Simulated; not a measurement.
**A GaSb/InP heterostructure: alignment and tunnelling**

Is the second crystal in GaSb/InP a barrier for electrons, for holes, or both? The lead is GaSb zinc blende(001) and the layer set into it InP zinc blende(001), on a common net of side 4.306 Å (-2.1 % and +2.2 % against typed lattice constants near PBE's). Layer spacings come from each crystal relaxed along the normal on that net, and the joins take bond lengths estimated from both crystals. The first steps treat the bulk crystals alone. r2SCAN has lattice constants of its own, so the true strain differs.

Calculated with an electronic-structure code; r2SCAN DFT, plane waves, PAW files, in the first sound run; inputs show where later runs differ.

Report form: the programs' logs are mostly left out.

### 1. The starting structure

Symmetry: I-4m2, No. 119, tetragonal system. Conventional cell: a = 4.306 Å, b = 4.306 Å, c = 5.869 Å, α = 90.00°, β = 90.00°, γ = 90.00°. Nearest to In lie 4 P at 2.61 Å. Nearest to P lie 4 In at 2.61 Å. Farther neighbours are not listed.

### 2. Relaxing along the normal, strain 0.0217, crystal InP zinc blende(001)

The crystal is held to the common net and relaxed along the normal.

The input, input.yaml:

```yaml
crystal:
  lattice:
    - [4.306, 0.0, 0.0]
    - [0.0, 4.306, 0.0]
    - [0.0, 0.0, 5.8692774803]
  atoms:
    - { symbol: In, position: [0.0, 0.0, 0.0] }
    - { symbol: P, position: [0.5, 0.0, 0.25] }
    - { symbol: In, position: [0.5, 0.5, 0.5] }
    - { symbol: P, position: [0.0, 0.5, 0.75] }
kpoints:
  mp_grid: { grid: [6, 6, 4] }
scf:
  occupations: { method: fixed }
  max_iter: 120
hamiltonian:
  xc: r2scan
output: {}
relax:
  f_tol: 0.01
  max_steps: 40
  cell: { fix: [a, b, angles] }
```

On the command line:

```
> dft run input.yaml --threads 4 --pin off --max-ram 10240MiB --backend cpu --events-out ev --progress --plain --runs-dir out
```

Wall time 12 s (4 threads of Arm Neoverse V2, shared host); peak memory 0.56 GiB.

Relaxation path:

| step | energy less that of the first step (eV) | largest force component (eV/Å) | pressure (GPa) | volume (Å³) |
| --- | --- | --- | --- | --- |
| 1 | 0.0000 | 0.0000 | -3.32 | 108.83 |
| 2 | -0.0227 | 0.0000 | -1.43 | 105.13 |
| 3 | -0.0233 | 0.0000 | -1.73 | 105.68 |
| 4* | -0.0231 | 0.0000 | -1.73 | 105.68 |

Relaxation steps marked * repeat the geometry before them on a plane-wave basis chosen anew for their cell, so energy and pressure can jump there.

Forces are held to the 16 operations that the run works with; a distortion that breaks them can't arise in this run.

| conventional cell, symmetrised | before | after | change |
| --- | --- | --- | --- |
| a (Å) | 4.306 | 4.306 | +0.0 % |
| b (Å) | 4.306 | 4.306 | +0.0 % |
| c (Å) | 5.869 | 5.699 | -2.9 % |
| volume (Å³/atom) | 27.21 | 26.42 | -2.9 % |

The relaxed structure:

```xyz
4
Lattice="4.3060 0.0000 0.0000 0.0000 4.3060 0.0000 0.0000 0.0000 5.6994" Properties=species:S:1:pos:R:3 pbc="T T T"
In    0.0000    0.0000    0.0000
P     2.1530    0.0000    1.4248
In    2.1530    2.1530    2.8497
P     0.0000    2.1530    4.2745
```

Numbers from this step:

```yaml
free_energy: -12743.4195 eV
fermi_energy: 6.402 eV
pressure: -1.729 GPa
```

### 3. The bulk crystal and its band edges, strain 0.0217, crystal InP zinc blende(001)

The band edges of this cell are searched, off the mesh as well.

input.yaml: that of step 2 with these lines changed.

```diff
@@ -4,3 +4,3 @@
     - [0.0, 4.306, 0.0]
-    - [0.0, 0.0, 5.8692774803]
+    - [0.0, 0.0, 5.6993808006]
   atoms:
@@ -12,2 +12,3 @@
   mp_grid: { grid: [6, 6, 4] }
+  band_path: { path: [VBM, CBM], npoints: 24 }
 scf:
@@ -17,6 +18,7 @@
   xc: r2scan
-output: {}
-relax:
-  f_tol: 0.01
-  max_steps: 40
-  cell: { fix: [a, b, angles] }
+output:
+  eigenvalues: true
+checkpoint:
+  write: InP.run
+  compress: false
+  write_wavefunctions: false
```

Wall time 10 s (4 threads); peak memory 0.52 GiB; 39 s of CPU time.

Numbers from this step:

| Quantity | Value |
| --- | --- |
| gap on the k-mesh | 0.6743 eV |
| gap on path | 0.6743 eV, by band count; negative where bands overlap |
| edge places on path | 0, 0 1/A along the path |

Levels at VBM (eV): -5.57, -2.66, -2.66, -0.28, -0.28, 0.00, 0.67, 1.68, 1.94, 4.18.

The searched edges give 0.674 eV, as on the mesh.

### 4. Relaxing along the normal, strain -0.021, crystal GaSb zinc blende(001)

System of this step: GaSb. Symmetry: I-4m2, No. 119, tetragonal system. Conventional cell: a = 4.306 Å, b = 4.306 Å, c = 6.311 Å, α = 90.00°, β = 90.00°, γ = 90.00°. Nearest to Ga lie 4 Sb at 2.67 Å. Sb has 4 Ga at 2.67 Å nearest. Farther neighbours are not listed.

The input, input.yaml:

```yaml
crystal:
  lattice:
    - [4.306, 0.0, 0.0]
    - [0.0, 4.306, 0.0]
    - [0.0, 0.0, 6.3112774803]
  atoms:
    - { symbol: Ga, position: [0.0, 0.0, 0.0] }
    - { symbol: Sb, position: [0.5, 0.0, 0.25] }
    - { symbol: Ga, position: [0.5, 0.5, 0.5] }
    - { symbol: Sb, position: [0.0, 0.5, 0.75] }
kpoints:
  mp_grid: { grid: [6, 6, 4] }
scf:
  occupations: { method: fixed }
  max_iter: 120
hamiltonian:
  xc: r2scan
output: {}
relax:
  f_tol: 0.01
  max_steps: 40
  cell: { fix: [a, b, angles] }
```

Wall time 16 s (4 threads); peak memory 0.61 GiB; 64 s of CPU time.

Relaxation path:

| step | energy less that of the first step (eV) | largest force component (eV/Å) | pressure (GPa) | volume (Å³) |
| --- | --- | --- | --- | --- |
| 1 | 0.0000 | 0.0000 | -0.79 | 117.02 |
| 2 | -0.0159 | 0.0000 | 1.18 | 112.89 |
| 3 | -0.0199 | 0.0000 | 0.49 | 114.24 |
| 4* | -0.0195 | 0.0000 | 0.49 | 114.24 |

Relaxation steps marked * repeat the geometry before them on a plane-wave basis chosen anew for their cell, so energy and pressure can jump there.

The run keeps the 16 symmetry operations that it works with, so distortions that break them were not tested.

```csv
"conventional cell, symmetrised",before,after,change
a (Å),4.306,4.306,+0.0 %
b (Å),4.306,4.306,+0.0 %
c (Å),6.311,6.161,-2.4 %
volume (Å³/atom),29.26,28.56,-2.4 %
```

Final coordinates:

```xyz
4
Lattice="4.3060 0.0000 0.0000 0.0000 4.3060 0.0000 0.0000 0.0000 6.1615" Properties=species:S:1:pos:R:3 pbc="T T T"
Ga    0.0000    0.0000    0.0000
Sb    2.1530    0.0000    1.5404
Ga    2.1530    2.1530    3.0807
Sb    0.0000    2.1530    4.6211
```

This step gave:

```yaml
free_energy: -20579.7081 eV
fermi_energy: 7.575 eV
pressure: 0.4879 GPa
```

The cell shrank by 2.4 % in volume.

### 5. Band edges, strain -0.021, crystal GaSb zinc blende(001)

The band edges of the next crystal.

input.yaml: that of step 4 with these lines changed.

```diff
@@ -4,3 +4,3 @@
     - [0.0, 4.306, 0.0]
-    - [0.0, 0.0, 6.3112774803]
+    - [0.0, 0.0, 6.1614906843]
   atoms:
@@ -12,2 +12,3 @@
   mp_grid: { grid: [6, 6, 4] }
+  band_path: { path: [VBM, CBM], npoints: 24 }
 scf:
@@ -17,6 +18,7 @@
   xc: r2scan
-output: {}
-relax:
-  f_tol: 0.01
-  max_steps: 40
-  cell: { fix: [a, b, angles] }
+output:
+  eigenvalues: true
+checkpoint:
+  write: GaSb.run
+  compress: false
+  write_wavefunctions: false
```

Elapsed: 17 s, on 4 threads; peak memory 0.58 GiB.

This step gave:

```yaml
gap_on_the_k_mesh: 0.4571 eV
gap_on_path: 0.4571 eV, by band count; negative where bands overlap
```

Levels at VBM (eV): -7.10, -2.67, -2.67, -0.07, 0.00, 0.00, 0.46, 1.17, 1.52, 2.95, 2.95, 3.00.

The searched edges give 0.457 eV, as on the mesh.

### 6. T(E) of the stack, stack GaSb 12 / InP 2, barrier thickness 2.38 Å

This step: r2SCAN DFT, plane waves, PAW files; ballistic transmission by layer matching, the first crystal as both leads.

System of this step: GaSb (12) / InP (2). The cell holds 14 atoms: 6 Ga, 6 Sb, 1 In and 1 P. Its edges and angles: a = 4.306 Å, b = 4.306 Å, c = 21.444 Å, α = 84.2°, β = 84.2°, γ = 90.0°. Regions: 0: GaSb, 12 atoms (6 Ga and 6 Sb); 1: InP, 2 atoms (1 In and 1 P). The structure's axis is c.

The layer is set into the first crystal, whose middle serves as both leads. T(E) is solved over a window about the lead's gap, at the wavevectors (0, 0).

The input, input.yaml:

```yaml
crystal:
  lattice:
    - [4.306, 0.0, 0.0]
    - [0.0, 4.306, 0.0]
    - [2.153, 2.153, 21.2266759271]
  atoms:
    - { symbol: Ga, position: [0.0, 0.0, 0.0] }
    - { symbol: Sb, position: [0.4637161118, -0.0362838882, 0.0725677763] }
    - { symbol: Ga, position: [0.4274322237, 0.4274322237, 0.1451355527] }
    - { symbol: Sb, position: [-0.1088516645, 0.3911483355, 0.217703329] }
    - { symbol: Ga, position: [-0.1451355527, -0.1451355527, 0.2902711054] }
    - { symbol: Sb, position: [0.3185805592, -0.1814194408, 0.3628388817] }
    - { symbol: Ga, position: [0.282296671, 0.282296671, 0.435406658] }
    - { symbol: Sb, position: [-0.2539872172, 0.2460127828, 0.5079744344] }
    - { symbol: Ga, position: [-0.2902711054, -0.2902711054, 0.5805422107] }
    - { symbol: Sb, position: [0.1734450065, -0.3265549935, 0.653109987] }
    - { symbol: Ga, position: [0.1371611183, 0.1371611183, 0.7256777634] }
    - { symbol: Sb, position: [-0.3991227699, 0.1008772301, 0.7982455397] }
    - { symbol: In, position: [-0.4439864443, -0.4439864443, 0.8879728885] }
    - { symbol: P, position: [0.0224509479, -0.4775490521, 0.9550981042] }
kpoints:
  mp_grid: { grid: [6, 6, 1] }
scf:
  occupations: { method: fermi_dirac, width: 0.02585 }
  max_iter: 120
hamiltonian:
  xc: r2scan
output:
  eigenvalues: true
  transmission:
    leads: [[5, 7]]
    kpoints: [[0.0, 0.0]]
    e_range: [-1.73, 2.27]
    de: 0.05
  write_potential: true
  write_density: true
  volumetric_format: npy
```

The job ended after 63 s (4 threads; peak memory 2.4 GiB; 4.1 min of CPU time).

This step gave:

```
free energy                                     : -68110.4012 eV
Fermi energy                                    : 7.630 eV
potential step in the lower lead                : 33.8 meV
slowest decay in the lead, at its filling level : 0.0294 Å⁻¹
```

One spin. Transmission, mean over the listed wavevectors against energy, zero at the Fermi level:

| energy (eV) | transmission, mean over the listed wavevectors |
| --- | --- |
| -1.580 | 1.43 |
| -1.380 | 1.50 |
| -1.180 | 1.56 |
| -0.980 | 1.62 |
| -0.780 | 1.68 |
| -0.580 | 1.70 |
| -0.380 | 1.65 |
| -0.180 | 1.10 |
| 0.020 | 0 |
| 0.220 | 0 |
| 0.420 | 0.402 |
| 0.620 | 0.980 |
| 0.670 | 0.994 |
| 0.820 | 0.838 |
| 1.020 | 0.0252 |
| 1.170 | 0.805 |
| 1.220 | 0.777 |
| 1.420 | 0.412 |
| 1.620 | 0.822 |
| 1.670 | 0.830 |
| 1.820 | 0.707 |
| 2.020 | 0.928 |
| 2.070 | 0.933 |
| 2.220 | 0.0360 |

Lower lead, k parallel (0, 0); values up to 1.5 1/Å, a degenerate pair printed once or twice; energies at which all values exceed this have no row. The Im kz of the slowest decaying states by energy, zero at the Fermi level:

| energy (eV) | decay 1 (Å⁻¹) | decay 2 (Å⁻¹) | decay 3 (Å⁻¹) | decay 4 (Å⁻¹) |
| --- | --- | --- | --- | --- |
| -1.580 | 0.789 | 1.44 | 1.44 | - |
| -1.380 | 0.758 | 1.42 | 1.42 | - |
| -1.180 | 0.727 | 1.41 | 1.41 | - |
| -0.980 | 0.694 | 1.39 | 1.39 | - |
| -0.780 | 0.660 | 1.38 | 1.38 | - |
| -0.580 | 0.624 | 1.37 | 1.37 | - |
| -0.380 | 0.585 | 1.35 | 1.35 | - |
| -0.180 | 0.544 | 1.34 | 1.34 | - |
| 0.020 | 0.0294 | 0.0854 | 0.0860 | 0.499 |
| 0.220 | 0.0273 | 0.134 | 0.135 | 0.450 |
| 0.420 | 0.163 | 0.163 | 0.394 | 1.30 |
| 0.620 | 0.182 | 0.182 | 0.327 | 1.28 |
| 0.820 | 0.194 | 0.195 | 0.241 | 1.27 |
| 1.020 | 0.0682 | 0.202 | 0.202 | 1.25 |
| 1.220 | 0.101 | 0.205 | 0.205 | 1.23 |
| 1.420 | 0.0130 | 0.204 | 0.204 | 1.22 |
| 1.620 | 0.200 | 0.200 | 1.20 | 1.20 |
| 1.820 | 0.192 | 0.192 | 1.19 | 1.19 |
| 2.020 | 0.0628 | 0.180 | 0.180 | 1.17 |
| 2.220 | 0.0821 | 0.163 | 0.163 | 1.15 |

Lower lead, k parallel (0, 0). Table of Re kz of states that move upwards by energy, zero at the Fermi level:

```csv
energy (eV),channel 1 (Å⁻¹),channel 2 (Å⁻¹),channel 3 (Å⁻¹)
-1.73,-0.484,-0.484,-0.208
-1.63,-0.457,-0.457,-0.196
-1.53,-0.431,-0.431,-0.184
-1.43,-0.406,-0.406,-0.173
-1.28,-0.369,-0.369,-0.155
-1.18,-0.345,-0.345,-0.143
-1.08,-0.321,-0.321,-0.132
-0.98,-0.298,-0.297,-0.120
-0.88,-0.274,-0.274,-0.108
-0.78,-0.250,-0.250,-0.0961
-0.63,-0.214,-0.213,-0.0779
-0.53,-0.188,-0.188,-0.0654
-0.43,-0.162,-0.161,-0.0525
-0.33,-0.132,-0.132,-0.0386
-0.23,-0.0978,-0.0972,-0.0221
-0.13,-0.0484,-0.0473,-
0.02,-,-,-
0.12,-,-,-
0.22,-,-,-
0.32,-,-,-
0.42,0.0216,-,-
0.52,0.0387,-,-
0.67,0.0599,-,-
0.77,0.0732,-,-
0.87,0.0863,-,-
0.97,0.0994,-,-
1.07,-0.743,0.113,0.980
1.17,-0.647,0.126,-
1.32,-0.557,0.147,-
1.42,-0.509,0.161,-
1.52,-0.927,-0.465,0.176
1.62,-0.882,-0.424,0.193
1.72,-0.845,-0.383,0.212
1.82,-0.812,-0.338,0.237
1.97,-0.768,-,-
2.07,-0.740,-,-
2.17,-0.714,-,-
2.27,-0.688,-,-
```

At the listed wavevectors the lead's channels close after -0.13 eV and open again at +0.37 eV (grid energies). At +0.57 eV, 0.2 eV over the upper of these grid energies, the mean transmission is 0.93, and at -0.33 eV it is 1.6. In the worse lead the potential repeats within 34 meV, which the program flags as too much for a lead, so the lead is short or a field runs through it.

### 7. Transmission through the layer, stack GaSb 12 / InP 6, barrier thickness 8.08 Å

System of this step: GaSb (12) / InP (6). The cell holds 18 atoms: 6 Ga, 6 Sb, 3 In and 3 P. Its edges and angles: a = 4.306 Å, b = 4.306 Å, c = 27.098 Å, α = 85.4°, β = 85.4°, γ = 90.0°. Regions: 0: GaSb, 12 atoms (6 Ga and 6 Sb); 1: InP, 6 atoms (3 In and 3 P). The structure's axis is c.

A thicker layer on the same net, with the same lead.

The input, input.yaml:

```yaml
crystal:
  lattice:
    - [4.306, 0.0, 0.0]
    - [0.0, 4.306, 0.0]
    - [2.153, 2.153, 26.9260567277]
  atoms:
    - { symbol: Ga, position: [0.0, 0.0, 0.0] }
    - { symbol: Sb, position: [0.4713962448, -0.0286037552, 0.0572075104] }
    - { symbol: Ga, position: [0.4427924896, 0.4427924896, 0.1144150209] }
    - { symbol: Sb, position: [-0.0858112656, 0.4141887344, 0.1716225313] }
    - { symbol: Ga, position: [-0.1144150209, -0.1144150209, 0.2288300417] }
    - { symbol: Sb, position: [0.3569812239, -0.1430187761, 0.2860375521] }
    - { symbol: Ga, position: [0.3283774687, 0.3283774687, 0.3432450626] }
    - { symbol: Sb, position: [-0.2002262865, 0.2997737135, 0.400452573] }
    - { symbol: Ga, position: [-0.2288300417, -0.2288300417, 0.4576600834] }
    - { symbol: Sb, position: [0.2425662031, -0.2574337969, 0.5148675939] }
    - { symbol: Ga, position: [0.2139624479, 0.2139624479, 0.5720751043] }
    - { symbol: Sb, position: [-0.3146413074, 0.1853586926, 0.6292826147] }
    - { symbol: In, position: [-0.3500087838, -0.3500087838, 0.7000175677] }
    - { symbol: P, position: [0.1235327337, -0.3764672663, 0.7529345326] }
    - { symbol: In, position: [0.0970742512, 0.0970742512, 0.8058514976] }
    - { symbol: P, position: [-0.4293842313, 0.0706157687, 0.8587684625] }
    - { symbol: In, position: [-0.4558427137, -0.4558427137, 0.9116854275] }
    - { symbol: P, position: [0.0176988038, -0.4823011962, 0.9646023924] }
kpoints:
  mp_grid: { grid: [6, 6, 1] }
scf:
  occupations: { method: fermi_dirac, width: 0.02585 }
  max_iter: 120
hamiltonian:
  xc: r2scan
output:
  eigenvalues: true
  transmission:
    leads: [[5, 7]]
    kpoints: [[0.0, 0.0]]
    e_range: [-1.73, 2.27]
    de: 0.05
  write_potential: true
  write_density: true
  volumetric_format: npy
  elf: true
```

The job ended after 97 s (4 threads; peak memory 3.2 GiB).

Numbers from this step:

```yaml
free_energy: -80853.8280 eV
fermi_energy: 7.514 eV
potential_step_in_the_lower_lead: 43.9 meV
```

One spin. Transmission, mean over the listed wavevectors against energy, zero at the Fermi level:

```csv
energy (eV),"transmission, mean over the listed wavevectors"
-1.73,2.31
-1.63,1.75
-1.53,1.47
-1.43,1.32
-1.28,1.20
-1.18,1.16
-1.08,1.13
-0.98,1.10
-0.88,1.07
-0.78,1.04
-0.63,0.962
-0.53,0.877
-0.43,0.749
-0.33,0.559
-0.23,0.304
-0.13,0.0502
0.02,0
0.12,0
0.22,0
0.32,0
0.42,0.342
0.52,0.564
0.67,0.827
0.77,0.979
0.87,0.615
0.97,0.156
1.07,0.613
1.17,0.822
1.32,1.07
1.42,0.951
1.47,1.06
1.52,1.06
1.62,0.960
1.72,0.859
1.82,0.729
1.97,0.0286
2.07,0.0360
2.17,0.111
2.27,0.216
```

ELF in the ca plane at fractional y = 0.071, with atoms of In and P within 0.2 Å of it. It is the smooth field of the valence electrons, not physical close to the nuclei.

Ten even steps from '0' (0.02) to '9' (0.68), each cell a mean:
```
02343100002479964333321001367668985322222346
33587420002468964333310000366557996421000137
58998763101357864344531001366567996421000026
89755577411134554467765321367668986421000026
77521358731111122578777764457778864322211137
76410147852000001477657996445554321234454446
88521257852000001466556996433211001245787533
79854568631100001476556996433200000256897432
46997776311122223578767996444321000256897422
13577642001346654468877765456654211245787433
01343200002468864345654322367777742234566544
```
Columns run along c (16.0 Å, from fractional 0.00 to 0.59 of the cell), rows up along a (4.3 Å).

Valence density in the ca plane at fractional y = 0.071, with atoms of In and P within 0.2 Å of it. It is the smooth field of the valence electrons, not physical close to the nuclei.

Ten steps, logarithmic in the rise over the least value, from '0' (0.01 × 1e0 e/Å³) to '9' (9.70 × 1e0 e/Å³), each cell a mean:
```
33221100000112233221000000124665321000001248
43322100000012345532110000012233332110000124
43322100000012357753210000001123444321000012
33221100000012368863210000000124433431000001
22111100000012346653210000000124312432100001
11100011111122233332110000000123433432100000
00000011122233222211000000011223444321000001
00000011223454321100000000124543332210000011
00000011223465321000000001246886321100000123
11000011222344321000000001248997421000001246
22111001111223222110000000147997421000001259
```
Columns run along c (16.0 Å, from fractional 0.41 to 1.00 of the cell), rows up along a (4.3 Å). Atoms in or near the plane, at fractional coordinates: In at (0.81, 0.10), P at (0.86, 0.57).

Electrostatic potential energy in the ca plane at fractional y = 0.071, with atoms of In and P within 0.2 Å of it. With pseudopotentials it is smooth inside the atoms' cores, unlike the true potential.

Ten even steps from '0' (-15 eV) to '9' (11 eV), each cell a mean:
```
00489999999988753247999999987656889999999988
13689999999998763247999999986434688899999999
77777889999999876568999999986434678899999998
87521368999999998888999999998656788999999999
86100027999999999998778899999888899999999999
85000016899999999987445788889999999999999888
86200016899999999985213677789999999999888755
87521158999999999986323677778999999998887411
46776789999999999998656788889999999998887300
01689999999999988888888899999999999999887521
00389999999998875578999999998888999999998865
```
Columns run along c (16.0 Å, from fractional 0.00 to 0.59 of the cell; values clipped at the 3rd and 97th percentile), rows up along a (4.3 Å).

At the listed wavevectors the lead's channels close after -0.08 eV and open again at +0.42 eV (grid energies). At +0.62 eV, 0.2 eV over the upper of these grid energies, the mean transmission is 0.74, and at -0.28 eV it is 0.44. In the worse lead the potential repeats within 44 meV, which the program flags as too much for a lead, so the lead is short or a field runs through it.

(Part 1 of 2 ends here.)

[Logs are printed without paths, hosts, clocks, repeated set-up lines and the standing remarks that a program may print on its own settings, such as how far it seeks lower states.]

[Hosts, paths, dates, database ids (printed as entryN), source tags and the programs' standing remarks are cut or masked in the printed files.]
